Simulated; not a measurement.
# Simulated STM of V monolayer on Ta(100), started antiferromagnetic, part 3 of 3

Wanted: filled- and empty-state images of V monolayer on Ta(100), started antiferromagnetic.

Plane-wave DFT, PBE, built-in PAW (the session's first sound run).

So far, work function, upper face (eV): step 2 (relaxation) 3.58.

## (3) Band densities for the images (continued)

Level of this step: plane-wave DFT, PBE, built-in PAW; Tersoff-Hamann images.

Band density in the ca plane at fractional y = 0.000, with atoms of Ta and V within 0.2 Å of it.

Values in units of 1e-1 Å⁻³, 7 rows by 16 columns, each cell a mean:
```
0.2 0.7 1.3 0.6 0.5 1.4 1.0 0.7 5.3 2.3 0.1 0.0 0.0 0.0 0.0 0.0
0.5 0.7 0.8 0.9 0.8 0.9 0.8 0.7 1.0 0.5 0.1 0.0 0.0 0.0 0.0 0.0
1.3 1.1 0.5 1.3 1.4 0.5 0.7 1.3 0.7 0.3 0.1 0.0 0.0 0.0 0.0 0.0
1.3 1.4 0.5 1.0 1.1 0.4 0.5 1.2 0.5 0.2 0.1 0.0 0.0 0.0 0.0 0.0
1.1 0.9 0.5 1.2 1.3 0.6 0.8 1.1 0.7 0.3 0.1 0.0 0.0 0.0 0.0 0.0
0.4 0.7 1.0 0.8 0.7 1.1 0.9 0.6 1.5 0.7 0.1 0.0 0.0 0.0 0.0 0.0
0.2 0.5 1.2 0.5 0.5 1.2 1.0 0.8 7.7 3.3 0.1 0.0 0.0 0.0 0.0 0.0
```
Columns run along c (16.0 Å, from fractional 0.31 to 0.95 of the cell), rows up along a (4.7 Å). Atoms in or near the plane, at fractional coordinates: Ta at (0.34, 0.50), Ta at (0.40, 0.00), Ta at (0.47, 0.50), Ta at (0.54, 0.00), Ta at (0.60, 0.50), V at (0.65, 0.00).

By hand: a state at energy E under a flat barrier decays with κ = 0.512 √(barrier in eV) Å⁻¹. For the window at +0.3 V the mean barrier is 3.56 − (+0.15) = 3.41 eV, so κ = 0.95 Å⁻¹ for states at the zone centre; the fit gives 0.91 Å⁻¹. It is smaller, as where the barrier has not reached its full height so near the surface.

Over the biases and setpoints the corrugation runs from 0.0094 to 0.59 Å.

## (4) Varying the input

A run with a changed input: it repeats the earlier run that gave the images with kpoints.mp_grid.grid from [14, 14, 1] to [3, 3, 1]; its output block differs too.

The input, input.yaml:

```yaml
crystal:
  lattice:
    - [4.6810468915, 0.0, 0.0]
    - [0.0, 4.6810468915, 0.0]
    - [0.0, 0.0, 25.1757]
  atoms:
    - { symbol: Ta, position: [0.0, 0.5, 0.3376271563] }
    - { symbol: Ta, position: [0.5, 0.0, 0.3376271563] }
    - { symbol: Ta, position: [0.0, 0.0, 0.4033651497] }
    - { symbol: Ta, position: [0.5, 0.5, 0.4033651497] }
    - { symbol: Ta, position: [0.0, 0.5, 0.4677027449] }
    - { symbol: Ta, position: [0.5, 0.0, 0.4677027449] }
    - { symbol: Ta, position: [0.0, 0.0, 0.5355146357] }
    - { symbol: Ta, position: [0.5, 0.5, 0.5355146359] }
    - { symbol: Ta, position: [0.0, 0.5, 0.6019876254] }
    - { symbol: Ta, position: [0.5, 0.0, 0.6019876254] }
    - { symbol: V, position: [0.0, 0.0, 0.6543592849], spin: 3.0 }
    - { symbol: V, position: [0.5, 0.5, 0.6543592838], spin: -3.0 }
magnetization:
  spin_polarized: true
kpoints:
  mp_grid: { grid: [3, 3, 1] }
hamiltonian:
  xc: pbe
scf:
  occupations: { method: fermi_dirac, width: 0.05 }
  convergence: { dr2_threshold: 1.0e-09 }
  n_extra_bands: 25
efield:
  axis: 3
  dipole_correction: true
  ramp_position: 0.97
  ramp_width: 0.06
output:
  band_densities: [{ e_range: [-1.0, 0] }, { e_range: [0, 1.0] }]
  write_potential: true
  write_density: true
  volumetric_format: npy
```

Run with:

```bash
$ dft run input.yaml --threads 4 --pin off --max-ram 6144MiB --backend cpu --events-out ev --progress --plain --runs-dir out
```

Numbers of over 12 decimals in the logs are rounded to 6 here.

The log of the run:

```text
[...]
Crystal: 12 atoms, lattice volume = 551.655 Å³
Basis set: ecut = 420 eV, 10757 PW (Γ)
Bands: 103, of which v1, the nominal top of the filled ones, is band 78 counted from 1 (77 counted from 0)
Symmetry: 8 space group operations
k-points: 3 of 9
[...]
Starting moments: Σ|m| = 6 μB on 2 of 12 sites
[...]
SCF iter   1: F=—  HF=-105152.003389 eV  |F-HF|=—  |Δ(HF+E_count)|=         —  Δρ=4.19e-2 (↑4.19e-2 ↓4.19e-2)  dr2=1.52e2  dr2_m=6.12e0  M=0.001 μB ∫|m|=2.178 μB  β_m=0.30  ethr=3.10e-3  p=-0.000 e·Å  D=-8.19e-8 V/Å  ΔV_dip=0.00 eV  dr2_dipole=1.75e1  V_vac-E_F(+/−)=7.38/7.38 eV  ⟨swp⟩=10.3  Hψ=3101  notcnv=0  defer=9
[...]
spin=Collinear: Resta preconditioning applied to the charge; magnetization (m = ρ↑ − ρ↓) channel mixes plain (no charge-response kernel on spin).
SCF iter   2: F=—  HF=-105149.757848 eV  |F-HF|=—  |Δ(HF+E_count)|=    2.25e0  Δρ=3.08e-2 (↑3.08e-2 ↓3.08e-2)  dr2=5.65e2  dr2_m=5.52e-1  M=0.000 μB ∫|m|=4.171 μB  β_m=0.30  ethr=3.10e-3  p=-0.403 e·Å  D=-1.32e-1 V/Å  ΔV_dip=3.33 eV  dr2_dipole=2.61e2  V_vac-E_F(+/−)=7.68/4.35 eV  ⟨swp⟩=6.0  Hψ=1655  notcnv=1  defer=78  κ⁻¹=1.0e0(r=1)
density mixer auto → broyden: gapped, with many states about μ (density of states about μ 2.28 of a free-electron gas's, 112 screened modes)
SCF iter   3: F=—  HF=-105142.487864 eV  |F-HF|=—  |Δ(HF+E_count)|=    7.27e0  Δρ=2.45e-2 (↑2.45e-2 ↓2.45e-2)  dr2=6.98e1  dr2_m=1.99e0  M=-0.000 μB ∫|m|=2.598 μB  β_m=0.30  ethr=3.10e-3  p=0.074 e·Å  D=2.41e-2 V/Å  ΔV_dip=-0.61 eV  dr2_dipole=2.86e1  V_vac-E_F(+/−)=5.62/6.23 eV  ⟨swp⟩=4.0  Hψ=956  notcnv=0  defer=74  κ⁻¹=1.2e-2(r=2)
[...]
SCF iter  33: F=-105140.231939 eV  HF=-105140.231939 eV  |F-HF|=2.33e-10  |Δ(HF+E_count)|=  1.75e-10  Δρ=2.79e-8 (↑2.79e-8 ↓2.70e-8)  dr2=9.77e-11  dr2_m=9.86e-14  M=0.000 μB ∫|m|=3.385 μB  ethr=1.00e-12  p=0.056 e·Å  D=1.82e-2 V/Å  ΔV_dip=-0.46 eV  dr2_dipole=2.80e-11  V_vac-E_F(+/−)=3.52/3.98 eV  ⟨swp⟩=17.7  Hψ=2518  notcnv=0
SCF 1 converged in 33 iterations: F = -105140.231939 eV  dr2 = 9.77e-11
[...]
this state was not tested for a lower state beside it, because the mixer in use, unlike msr1, does not test its closes by its own steps (another_mixer; see scf.mixing.algorithm and scf.lower_state_search)
SCF converged after 33 iterations
Magnetization: 0.0000 μB (78.0000 up, 78.0000 down)
Absolute magnetization: 3.3959 μB (∫|ρ↑−ρ↓|, with the PAW one-centre terms)
[...]
Per-site moments (μB) at R_I (Å): [(-5.013982577408217e-9, 1.182449), (-5.013982543670407e-9, 1.182449), (-0.021554, 1.174113), (0.021554, 1.174113), (1.6567925917225716e-9, 1.174113), (1.656792501984216e-9, 1.174113), (-0.134896, 1.186873), (0.134896, 1.186873), (3.079450447187651e-9, 1.108119), (3.079450718555183e-9, 1.108119), (1.103897, 1.108119), (-1.103897, 1.108119)]
Free energy (F): -105140.231939 eV
[...]
Internal energy: -105140.118418 eV  (E = F + TS)
E sigma→0 (E₀):  -105140.175179 eV
Entropy (-TS):   -0.113521 eV (-9.460 meV/atom)
Fermi energy:    4.837563 eV
Dipole field:    D = 0.018210 V/Å  (p = 0.055515 e·Å, saw-weighted, corrected)
Work function:   Φ+ = 3.5227 eV   Φ− = 3.9811 eV
[...]
--- Band table (eV; the first three rows and the last of 6) ---
  k-point 0 ↑: bands = [... 74 lower, 4.8708, 4.8708, 4.9838, 5.2208, 5.2208, 5.3151, 5.3151, 5.4390, ... 21 higher]
  k-point 1 ↑: bands = [... 74 lower, 3.9814, 4.1134, 4.3472, 4.4229, 4.7277, 4.9624, 5.0595, 5.1103, ... 21 higher]
  k-point 2 ↑: bands = [... 74 lower, 4.3141, 4.4391, 4.4704, 4.7864, 4.9345, 4.9614, 5.1357, 5.2056, ... 21 higher]
  k-point 2 ↓: bands = [... 74 lower, 4.3141, 4.4391, 4.4704, 4.7864, 4.9345, 4.9614, 5.1357, 5.2056, ... 21 higher]
--- Band densities, each state counted as filled ---
  window                                       electrons  max residual (eV)  cut levels
  e_range: [-1, 0]                   7.222222 + 7.222222             2.1e-6           0
  e_range: [0, 1]                    9.111111 + 9.111111             2.2e-4           0
```

Run time: 19 s. Hardware: 4 threads of Intel Xeon Platinum 8488C (Sapphire Rapids), shared host; peak memory 1.6 GiB; 73 s of CPU time.

```csv
quantity,this run,earlier run,difference
"work function, upper face (eV)",3.523,3.562,-0.039
"work function, lower face (eV)",3.981,4.003,-0.022
dipole along the normal (e·Å),0.05552,0.05349,0.0020
decay constant at -1 V (Å⁻¹),0.9212,1.011,-0.089
"corrugation at -1 V, setpoint from 2.5 Å (Å)",0.06775,0.01988,0.048
"corrugation at -1 V, setpoint from 2.5 Å, polarised tip (Å)",0.09813,0.05331,0.045
decay constant at +1 V (Å⁻¹),0.9092,0.8846,0.025
"corrugation at +1 V, setpoint from 2.5 Å (Å)",0.2541,0.2871,-0.033
```

What moves beyond 0.01 in its unit (for the dipole 0.5 % and 5e-5 e·Å, for corrugations under 0.1 Å a tenth of their size): corrugation at -1 V, setpoint from 2.5 Å (+0.0479 Å), decay constant at -1 V (-0.0894 Å⁻¹), corrugation at -1 V, setpoint from 2.5 Å, polarised tip (+0.0448 Å), dipole along the normal (+0.00202 e·Å) and work function, upper face (-0.039 eV), among others.

The change shows in the results, which are not taken further.

## (5) A changed input

An input spoilt on purpose, to show how the run answers: it repeats the earlier run that gave the images with efield.ramp_width from 0.06 to 0.9, and scf.max_iter set to 60; its output block differs too.

Changes to input.yaml since step 4:

```diff
@@ -21,3 +21,3 @@
 kpoints:
-  mp_grid: { grid: [3, 3, 1] }
+  mp_grid: { grid: [14, 14, 1] }
 hamiltonian:
@@ -28,2 +28,3 @@
   n_extra_bands: 25
+  max_iter: 60
 efield:
@@ -32,3 +33,3 @@
   ramp_position: 0.97
-  ramp_width: 0.06
+  ramp_width: 0.9
 output:
```

The log of the run:

```text
scf.n_extra_bands = 25 over 78 filled bands (N_el = 156.0): the run solves 103 bands
Engine: dft, x86_64-unknown-linux-gnu
Pseudopotentials: kind: paw
Pseudopotential: Ta, paw, valence charge 13, recommended cutoff 420 eV (normal), Ta.paw
Pseudopotential: V, paw, valence charge 13, recommended cutoff 420 eV (normal), V.paw
Functional definition: PBE
  parameter kappa = 0.804
  parameter beta = 0.066725
  exchange = pbe_x(kappa = kappa, mu = beta*pi^2/3)
  correlation = pbe_c(beta = beta)
Crystal: 12 atoms, lattice volume = 551.655 Å³
Basis set: ecut = 420 eV, 10757 PW (Γ)
Bands: 103, of which v1, the nominal top of the filled ones, is band 78 counted from 1 (77 counted from 0)
Symmetry: 8 space group operations
k-points: 36 of 196
Non-local potential: Ta, projectors of the file, l = 0: 3, l = 1: 2, l = 2: 2, l = 3: 1
Non-local potential: V, projectors of the file, l = 0: 3, l = 1: 2, l = 2: 3, l = 3: 1
PAW form: soft (Blöchl's): semilocal exchange-correlation on the pseudo side does not see the compensation charge
PAW one-centre angular grid: Ta, 590 points (default); XC on 64 Gauss nodes
PAW one-centre angular grid: V, 590 points (default); XC on 64 Gauss nodes
Initial density: superposition of atomic densities (neutral atoms: chi_scale 0, normalization atom)
Starting moments: Σ|m| = 6 μB on 2 of 12 sites
Initial wavefunctions: pseudopotential atomic-orbital guess
Functional: x = pbe(κ = 0.804, μ = 0.219515), c = pbe(β = 0.066725)
Error: efield: ion 0 (Ta) at fractional coordinate 0.3376 along the field axis lies inside the sawtooth ramp with 2 of the planes that the density is read on at each end, [0.9589, 0.8811] — the ramp must sit in vacuum (an ion there feels the fictitious reversed slope); set or move the ramp (efield.ramp_position / ramp_width) or move the geometry
```

Wall time 0.48 s (4 threads); peak memory 1.7 GiB.

The program refused the input before any cycle.

The program's message: “Error: efield: ion 0 (Ta) at fractional coordinate 0.3376 along the field axis lies inside the sawtooth ramp with 2 of the planes that the density is read on at each end, [0.9589, 0.8811] — the ramp m …”

The fault put into the input: a ramp so wide that it reaches the atoms.

## (6) Outcome

| Item | Value |
| --- | --- |
| work function | 3.56 eV |
| filled states, sample bias -0.3 V, setpoint the mean density at 2.5 Å | corrugation 0.0094 Å, too flat to name a site |
| filled states, sample bias -0.3 V, setpoint the mean density at 4 Å | corrugation 0.023 Å, highest over Ta |
| filled states, sample bias -1 V, setpoint the mean density at 2.5 Å | corrugation 0.020 Å, highest over V |
| filled states, sample bias -1 V, setpoint the mean density at 4 Å | corrugation 0.037 Å, highest over Ta |
| filled states, sample bias -2 V, setpoint the mean density at 2.5 Å | corrugation 0.053 Å, highest over Ta |
| filled states, sample bias -2 V, setpoint the mean density at 4 Å | corrugation 0.055 Å, highest over Ta |
| empty states, sample bias +0.3 V, setpoint the mean density at 2.5 Å | corrugation 0.057 Å, highest 1.0 Å off the nearest upper atom (V) |
| empty states, sample bias +0.3 V, setpoint the mean density at 4 Å | corrugation 0.023 Å, highest over Ta |
| empty states, sample bias +1 V, setpoint the mean density at 2.5 Å | corrugation 0.29 Å, highest over V |
| empty states, sample bias +1 V, setpoint the mean density at 4 Å | corrugation 0.053 Å, highest over V |
| empty states, sample bias +2 V, setpoint the mean density at 2.5 Å | corrugation 0.59 Å, highest over V |
| empty states, sample bias +2 V, setpoint the mean density at 4 Å | corrugation 0.16 Å, highest over V |

In words: The bright spots lie over Ta or, by bias and height, over V in the filled states and over a point to the side of V or, by bias and height, over Ta or, by bias and height, over V in the empty states, with corrugations from 0.0094 to 0.59 Å. Between 3 and 5 Å the density falls as exp(−2κz) with κ from 0.85 to 1.03 Å⁻¹, so the current drops by a factor of 5.5 to 7.9 per ångström. A spin-polarised tip changes the corrugation; over all biases run the largest change is from 0.057 to 0.16 Å. Atoms of opposite moment, alike to a plain tip, then look different. The Tersoff-Hamann model takes an s-wave tip and leaves out forces between tip and sample. Images nearer than 3 Å are at the edge of what it can describe. The in-plane cell was held at the value typed in, not relaxed. The magnetic order is the one reached from the typed start; other orders were not compared. Spin-orbit coupling is left out, which matters for the bands of elements this heavy.

[Logs are printed without paths, hosts, clocks, repeated set-up lines and the standing remarks that a program may print on its own settings, such as how far it seeks lower states.]

[Hosts, paths, dates, database ids (printed as entryN), source tags and the programs' standing remarks are cut or masked in the printed files.]
